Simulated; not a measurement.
# What KMgCO3F (built on the sites of a database entry of KCdCO3F) distorts into, part 2 of 2

Which phase does KMgCO3F (built on the sites of a database entry of KCdCO3F) fall into along its unstable mode, and how much energy does it gain?

DFT PBEsol, scalar-relativistic, plane waves, norm-conserving pseudopotentials.

So far. Step 4 (The mode frozen in, largest atomic shift 0.32 Å): The run ends at a pressure of -4.12 GPa, with forces up to 2.2 eV/Å. Step 5 (Energy along the mode, all amplitudes (two of the runs …): The lowest of the steps tried is at 0.32 Å, 47.7 meV/atom below the parent; the bottom of the well need not coincide with a step.

The structure was built from a prototype and need not be the compound's stable phase.

### 6. Relaxing from the distorted cell

Starting from the lowest point found, all atoms and the cell are let go, so that strain and other modes of the same symmetry can join in.

File input.yaml:

```yaml
crystal:
  lattice:
    - [4.9848381654, 2.8145e-06, 0.0]
    - [-2.4924215201, 4.3169950777, 0.0]
    - [0.0, 0.0, 4.0263984133]
  atoms:
    - { symbol: K, position: [0.0, 0.0, 0.0] }
    - { symbol: Mg, position: [0.6666666667, 0.3333333333, 0.5] }
    - { symbol: C, position: [0.3333333333, 0.6666666667, 0.5] }
    - { symbol: O, position: [0.2490750641, 0.3697608046, 0.5] }
    - { symbol: O, position: [0.1206857405, 0.7509249359, 0.5] }
    - { symbol: O, position: [0.6302391954, 0.8793142595, 0.5] }
    - { symbol: F, position: [0.6666666667, 0.3333333333, 0.0] }
kpoints:
  mp_grid: { grid: [6, 6, 8] }
hamiltonian:
  xc: pbesol
  pseudopotentials: { kind: nc }
scf:
  occupations: { method: fixed }
output:
  forces: true
  stress: true
  eigenvalues: true
relax:
  adjacent_minimum: "off"
  f_tol: 0.002
  max_steps: 120
  cell: { stress_tol: 0.03 }
```

The run is started by

```console
$ dft run input.yaml --threads 8 --pin off --max-ram 14336MiB --backend cpu --events-out ev --progress --plain --runs-dir out
```

Numbers of over 12 decimals in the logs are rounded to 6 here.

What it wrote:

```text
[...]
Crystal: 7 atoms, lattice volume = 86.646 Å³
Basis set: ecut = 1142.878222 eV, 7601 PW (Γ), exchange–correlation on 120×120×90 points (8 copies of the dense FFT grid, shifted against one another)
Bands: 31, of which v1, the nominal top of the filled ones, is band 24 counted from 1 (23 counted from 0)
Symmetry: 6 space group operations
[...]
k-points: 40 of 288 (time reversal used)
[...]
SCF iter   1: F=—  HF=-4619.235838 eV  |F-HF|=—  |Δ(HF+E_count)|=         —  Δρ=1.38e-1  dr2=1.46e1  ethr=3.10e-3  ⟨swp⟩=7.8  Hψ=6558  notcnv=0  defer=184
[...]
SCF iter  10: F=-4614.246234 eV  HF=-4614.246234 eV  |F-HF|=1.29e-9  |Δ(HF+E_count)|=   1.67e-7  Δρ=2.76e-6  dr2=5.47e-9  ethr=2.08e-10  ⟨swp⟩=18.8  Hψ=10245  notcnv=0
SCF 1 converged in 10 iterations: F = -4614.246234 eV  dr2 = 5.47e-9
relax step   1: F+E_penalty+E_count = -4614.24623415 eV  Δ(F+E_penalty+E_count) = +0.000e0 eV  max|allowed force component| = 2.235e0 eV/Å  Δτ_max = 0.0000 Å  P = -4.116 GPa  Ω = 86.646 Å³  (10 SCF iters, dr2 threshold 1.00e-7 eV, accepted)
Crystal: 7 atoms, lattice volume = 89.709 Å³
Basis set: ecut = 1142.878222 eV, 7811 PW (Γ), exchange–correlation on 120×120×90 points (8 copies of the dense FFT grid, shifted against one another)
[...]
iter 1 solved again at ethr=1.94e-4 eV; its pass at ethr=3.10e-3 eV (dr2=9.30e-2 eV) is discarded
[...]
SCF iter   6: F=-4614.482129 eV  HF=-4614.482129 eV  |F-HF|=2.35e-8  |Δ(HF+E_count)|=   7.19e-6  Δρ=3.44e-5  dr2=6.39e-7  ethr=1.46e-9  ⟨swp⟩=15.9  Hψ=10888  notcnv=0
SCF 2 converged in 6 iterations: F = -4614.482129 eV  dr2 = 6.39e-7
relax step   2: F+E_penalty+E_count = -4614.48212882 eV  Δ(F+E_penalty+E_count) = -2.359e-1 eV  max|allowed force component| = 8.003e-1 eV/Å  Δτ_max = 0.0986 Å  P = -2.935 GPa  Ω = 89.709 Å³  energy of the carried Pulay correction = -8.607e-4 eV  (6 SCF iters, dr2 threshold 7.00e-7 eV, accepted)
Crystal: 7 atoms, lattice volume = 87.174 Å³
[...]
SCF iter   8: F=-4614.597123 eV  HF=-4614.597123 eV  |F-HF|=6.47e-8  |Δ(HF+E_count)|=   1.58e-7  Δρ=8.59e-6  dr2=4.84e-8  ethr=1.46e-9  ⟨swp⟩=7.2  Hψ=5769  notcnv=0
SCF 3 converged in 8 iterations: F = -4614.597123 eV  dr2 = 4.84e-8
relax step   3: F+E_penalty+E_count = -4614.59712266 eV  Δ(F+E_penalty+E_count) = -1.150e-1 eV  max|allowed force component| = 6.087e-1 eV/Å  Δτ_max = 0.1467 Å  P = +1.417 GPa  Ω = 87.174 Å³  energy of the carried Pulay correction = -1.503e-4 eV  (8 SCF iters, dr2 threshold 7.00e-7 eV, accepted)
[... from here on, the SCF cycles and remarks between the steps are left out ...]
relax step   4: F+E_penalty+E_count = -4614.62896122 eV  Δ(F+E_penalty+E_count) = -3.184e-2 eV  max|allowed force component| = 1.423e-1 eV/Å  Δτ_max = 0.0232 Å  P = -0.402 GPa  Ω = 89.967 Å³  energy of the carried Pulay correction = -9.318e-4 eV  (7 SCF iters, dr2 threshold 7.00e-7 eV, accepted)
relax step   5: F+E_penalty+E_count = -4614.63270687 eV  Δ(F+E_penalty+E_count) = -3.746e-3 eV  max|allowed force component| = 3.886e-2 eV/Å  Δτ_max = 0.0249 Å  P = +0.058 GPa  Ω = 90.290 Å³  energy of the carried Pulay correction = -1.021e-3 eV  (5 SCF iters, dr2 threshold 7.00e-7 eV, accepted)
relax step   6: F+E_penalty+E_count = -4614.63291457 eV  Δ(F+E_penalty+E_count) = -2.077e-4 eV  max|allowed force component| = 4.075e-3 eV/Å  Δτ_max = 0.0047 Å  P = -0.040 GPa  Ω = 90.420 Å³  energy of the carried Pulay correction = -1.056e-3 eV  (5 SCF iters, dr2 threshold 1.14e-7 eV, accepted)
relax step   7: F+E_penalty+E_count = -4614.63303885 eV  Δ(F+E_penalty+E_count) = -1.243e-4 eV  max|allowed force component| = 3.770e-3 eV/Å  Δτ_max = 0.0014 Å  P = +0.002 GPa  Ω = 90.358 Å³  energy of the carried Pulay correction = -1.039e-3 eV  (5 SCF iters, dr2 threshold 8.00e-8 eV, accepted)
relax step   8: F+E_penalty+E_count = -4614.63304328 eV  Δ(F+E_penalty+E_count) = -4.430e-6 eV  max|allowed force component| = 6.133e-5 eV/Å  Δτ_max = 0.0003 Å  P = +0.000 GPa  Ω = 90.346 Å³  energy of the carried Pulay correction = -1.036e-3 eV  (5 SCF iters, dr2 threshold 8.88e-10 eV, accepted)
relax step   9: F+E_penalty+E_count = -4614.63525811 eV  Δ(F+E_penalty+E_count) = -2.215e-3 eV  max|allowed force component| = 1.138e-3 eV/Å  Δτ_max = 0.0000 Å  P = +0.074 GPa  Ω = 90.346 Å³  stress off target by 1.01e-1 GPa  SCF on the basis re-selected at this cell (its energy is not comparable with the rows above)  (5 SCF iters)
relax step  10: F+E_penalty+E_count = -4614.63527090 eV  Δ(F+E_penalty+E_count) = -1.279e-5 eV  max|allowed force component| = 1.258e-3 eV/Å  Δτ_max = 0.0023 Å  P = +0.002 GPa  Ω = 90.469 Å³  energy of the carried Pulay correction = -3.562e-5 eV  (5 SCF iters, dr2 threshold 2.55e-8 eV, accepted)
[...]
SCF iter   1: F=—  HF=-4614.635563 eV  |F-HF|=—  |Δ(HF+E_count)|=         —  Δρ=5.44e-6  dr2=1.43e-8  ethr=2.61e-7  ⟨swp⟩=4.8  Hψ=9927  notcnv=0  defer=199
eigensolver tolerance schedule: the retry pair's looser diagonalisation over-reported the residual by 8745.71 of it (diagonalisation noise at 2.78 of the residual, at the tolerance the schedule requests for it); recorded, not acted on — ethr = c·dr2/N_el stays at c = 1.0e-1
[...]
SCF iter   2: F=—  HF=-4614.635306 eV  |F-HF|=—  |Δ(HF+E_count)|=   2.57e-4  Δρ=3.21e-6  dr2=5.86e-9  ethr=2.98e-11  ⟨swp⟩=5.1  Hψ=4000  notcnv=0  defer=199
[...]
SCF iter   6: F=-4614.635306 eV  HF=-4614.635306 eV  |F-HF|=2.73e-12  |Δ(HF+E_count)|=  6.64e-11  Δρ=1.26e-7  dr2=2.57e-12  ethr=1.00e-12  ⟨swp⟩=20.2  Hψ=12016  notcnv=0
SCF 11 converged in 6 iterations: F = -4614.635306 eV  dr2 = 2.57e-12
relax step  11: F+E_penalty+E_count = -4614.63530567 eV  Δ(F+E_penalty+E_count) = -3.478e-5 eV  max|allowed force component| = 1.302e-3 eV/Å  Δτ_max = 0.0000 Å  P = +0.002 GPa  Ω = 90.469 Å³  stress off target by 2.40e-3 GPa  SCF on the basis re-selected at this cell (its energy is not comparable with the rows above)  (6 SCF iters)
[...]
SCF converged after 6 iterations
Free energy (F): -4614.635306 eV
[...]
Internal energy: -4614.635306 eV  (E = F + TS)
E sigma→0 (E₀):  -4614.635306 eV
Fermi energy:    3.550178 eV
[...]
--- Forces (eV/Å), atoms counted from 1 ---
  atom   1  K      0.00000000     0.00000000     0.00000000
  atom   2  Mg     0.00000000     0.00000000     0.00000000
  atom   3  C      0.00000000     0.00000000     0.00000000
  atom   4  O     -0.00074004     0.00107559     0.00000000
  atom   5  O      0.00130150     0.00010310     0.00000000
  atom   6  O     -0.00056147    -0.00117868     0.00000000
  atom   7  F      0.00000000     0.00000000     0.00000000
  max |Σ_I F_I| component: 5.10e-17 eV/Å
--- Stress (GPa, compression-positive) ---
        0.002395       0.000000       0.000000
       -0.000000       0.002395       0.000000
        0.000000       0.000000       0.001594
  P = ⅓ Tr σ = 0.0021 GPa (0.021 kbar)
--- Band table (eV; the first three rows and the last of 40) ---
  k-point 0: bands = [... 20 lower, 2.1582, 2.3551, 2.3551, 2.9246, 8.6139, 9.8623, 12.1019, 12.7945, ... 3 higher]
  k-point 1: bands = [... 20 lower, 2.1156, 2.4029, 2.4029, 2.9881, 8.8451, 9.7968, 12.2621, 12.8564, ... 3 higher]
  k-point 2: bands = [... 20 lower, 2.0407, 2.4832, 2.4832, 3.1313, 9.2616, 9.8836, 12.5611, 12.9728, ... 3 higher]
  k-point 39: bands = [... 20 lower, 1.7352, 2.2302, 2.5249, 3.4277, 9.6458, 11.6218, 12.4948, 13.0530, ... 3 higher]
--- Relaxed structure (9 steps of the walk, 9 accepted, 2 SCFs on fresh bases) ---
  F+E_penalty+E_count = -4614.63530567 eV   max|allowed force component| = 1.302e-3 eV/Å   (the final SCF, on the basis selected at the relaxed cell)
  cell:  # Å, volume = 90.4693 Å³
    - [5.118424, 2.889907233444698e-6, 0.0]
    - [-2.559214, 4.432684, 0.0]
    - [0.0, 0.0, 3.987477]
  atoms:
    - { symbol: K, position: [-1.2673919383644709e-17, -2.5591641206032286e-17, 0.0] }
    - { symbol: Mg, position: [0.666667, 0.333333, 0.500000] }
    - { symbol: C, position: [0.333333, 0.666667, 0.500000] }
    - { symbol: O, position: [0.311744, 0.404760, 0.500000] }
    - { symbol: O, position: [0.093016, 0.688256, 0.500000] }
    - { symbol: O, position: [0.595240, 0.906984, 0.500000] }
    - { symbol: F, position: [0.666667, 0.333333, 0.0] }
```

Wall time 58 s (8 threads of Arm Neoverse V2, shared host); peak memory 1.1 GiB.

Relaxation path:

```tsv
step	energy less that of the first step (eV)	largest force component (eV/Å)	pressure (GPa)	volume (Å³)
1	0.0000	2.2351	-4.12	86.65
2	-0.2359	0.8003	-2.94	89.71
3	-0.3509	0.6087	1.42	87.17
4	-0.3827	0.1423	-0.40	89.97
5	-0.3865	0.0389	0.06	90.29
6	-0.3867	0.0041	-0.04	90.42
7	-0.3868	0.0038	0.00	90.36
8	-0.3868	0.0001	0.00	90.35
9*	-0.3890	0.0011	0.07	90.35
10	-0.3890	0.0013	0.00	90.47
11*	-0.3891	0.0013	0.00	90.47
```

Relaxation steps marked * repeat the geometry before them on a plane-wave basis chosen anew for their cell, so energy and pressure can jump there.

The run keeps the 6 symmetry operations that it works with, so distortions that break them were not tested.

```tsv
conventional cell, symmetrised	before	after	change
a (Å)	4.985	5.118	+2.7 %
b (Å)	4.985	5.118	+2.7 %
c (Å)	4.026	3.987	-1.0 %
volume (Å³/atom)	12.38	12.92	+4.4 %
```

The atoms that moved most (Å, as changes of fractional coordinates times the final cell):

```tsv
atom	dx	dy	dz	length
O4	0.231	0.155	0.000	0.278
O6	-0.250	0.123	0.000	0.278
O5	0.019	-0.278	0.000	0.278
```

Numbers from this step:

```
pressure          : 0.002128 GPa
gap on the k-mesh : 5.064 eV
volume per atom   : 12.92 Å³
```

The distorted start has space group P-6; the relaxation ends in P-6.

### 7. The new phase in its own primitive cell

The relaxed structure is symmetrised, reduced to its primitive cell and relaxed tightly, as its phonons need.

File input.yaml:

```yaml
crystal:
  lattice:
    - [5.1184239082, 0.0, 0.0]
    - [-2.5592119541, 4.4326851318, 0.0]
    - [0.0, 0.0, 3.9874772617]
  atoms:
    - { symbol: K, position: [0.0, 0.0, 0.0] }
    - { symbol: Mg, position: [0.6666666667, 0.3333333333, 0.5] }
    - { symbol: C, position: [0.3333333333, 0.6666666667, 0.5] }
    - { symbol: O, position: [0.3117439144, 0.4047600345, 0.5] }
    - { symbol: O, position: [0.09301612, 0.6882560856, 0.5] }
    - { symbol: O, position: [0.5952399655, 0.90698388, 0.5] }
    - { symbol: F, position: [0.6666666667, 0.3333333333, 0.0] }
kpoints:
  mp_grid: { grid: [6, 6, 6] }
hamiltonian:
  xc: pbesol
  pseudopotentials: { kind: nc }
scf:
  occupations: { method: fixed }
output:
  forces: true
  stress: true
  eigenvalues: true
relax:
  adjacent_minimum: "off"
  f_tol: 0.001
  max_steps: 60
  cell: { stress_tol: 0.01 }
```

What it wrote:

```text
[...]
Crystal: 7 atoms, lattice volume = 90.469 Å³
Basis set: ecut = 1142.878222 eV, 7935 PW (Γ), exchange–correlation on 120×120×90 points (8 copies of the dense FFT grid, shifted against one another)
Bands: 31, of which v1, the nominal top of the filled ones, is band 24 counted from 1 (23 counted from 0)
Symmetry: 6 space group operations
[...]
- [-2.559258, 4.432765, 0.0]
    - [0.0, 0.0, 3.987514]
  atoms:
    - { symbol: K, position: [1.321612182461188e-18, -1.0573716406655776e-17, 0.0] }
    - { symbol: Mg, position: [0.666667, 0.333333, 0.5] }
    - { symbol: C, position: [0.333333, 0.666667, 0.5] }
    - { symbol: O, position: [0.311751, 0.404769, 0.5] }
    - { symbol: O, position: [0.093018, 0.688249, 0.5] }
    - { symbol: O, position: [0.595231, 0.906982, 0.5] }
    - { symbol: F, position: [0.666667, 0.333333, 0.0] }
[key lines of the parts left out:]
SCF converged after 9 iterations
Free energy (F): -4614.635312 eV
Fermi energy:    3.549872 eV
P = ⅓ Tr σ = 0.0010 GPa (0.010 kbar)
```

Run time: 15 s. Hardware: 8 threads; peak memory 0.99 GiB.

Little changed from the start: no atom moved by 0.005 Å and no cell edge by 0.1 %.

Numbers from this step:

```
pressure           : 0.001007 GPa
gap on the k-mesh  : 5.063 eV
direct gap on mesh : 5.689 eV
```

The largest force component left is 0.45 meV/Å and the pressure is 0.001 GPa, within the tolerances set. The cell now holds 12.92 Å³/atom.

### 8. The phases reached

The phases reached along the modes that were followed are set side by side.

Energies are those of the first relaxation, on the mesh of the frozen mode; space group, volume and gap are those of the last relaxation. Phases, by row:

```tsv
mode frozen in	space group	energy from parent (meV/atom)	volume (Å³/atom)	gap on mesh (eV)	lowest zone-centre optical mode (cm⁻¹)	largest shift (Å)
parent	P-6m2	0	12.38	3.667	–	–
q = (0, 0, -0.5), 268i cm⁻¹	P-6c2	-103.4	12.93	5.069	–	0.582
q = (0, 0, 0), 268i cm⁻¹	P-6	-103.3	12.92	5.063	–	0.581
```

### 9. Results

```json
{
  "unstable mode of the parent": "q = (0, 0, 0), 268i cm⁻¹",
  "depth at the lowest point sampled": "47.7 meV/atom",
  "largest atomic shift at that point": "0.32 Å",
  "space group reached (within 0.01 Å)": "P-6",
  "energy gained over the parent (first relaxation, on the mesh of the frozen mode)": "103 meV/atom",
  "volume per atom, phase reached": "12.9 Å³",
  "gap on the k-mesh, phase reached": "5.06 eV"
}
```

Along this mode the structure falls into P-6, 103 meV/atom below the parent. At the parent's cell the well is 47.67 meV/atom deep on the steps tried, with its lowest point at a shift of 0.32 Å. Relaxing atoms and cell changes the gain by +55.58 meV/atom against the lowest step (energies at zero smearing). The modes of the phase reached were not computed on this path. Of the 2 patterns followed to their end from this parent, this one ends 0.0995 meV/atom above the lowest, P-6c2. Another end point lies within 1 meV/atom; how such a difference moves with mesh and cutoff was not tested. Each path keeps the symmetry of its pattern, so a lower phase may lie along a pattern not tried. The q mesh is too sparse to interpolate, so only the solved wavevectors are given. The program warns that the interpolation holds no quadrupole term, so branches close to Γ can be off in this crystal. The starting cell was built on a prototype and not taken from a measurement, so the phase need not exist.

[Logs are printed without paths, hosts, clocks, repeated set-up lines and the standing remarks that a program may print on its own settings, such as how far it seeks lower states.]

[Hosts, paths, dates, database ids (printed as entryN), source tags and the programs' standing remarks are cut or masked in the printed files.]
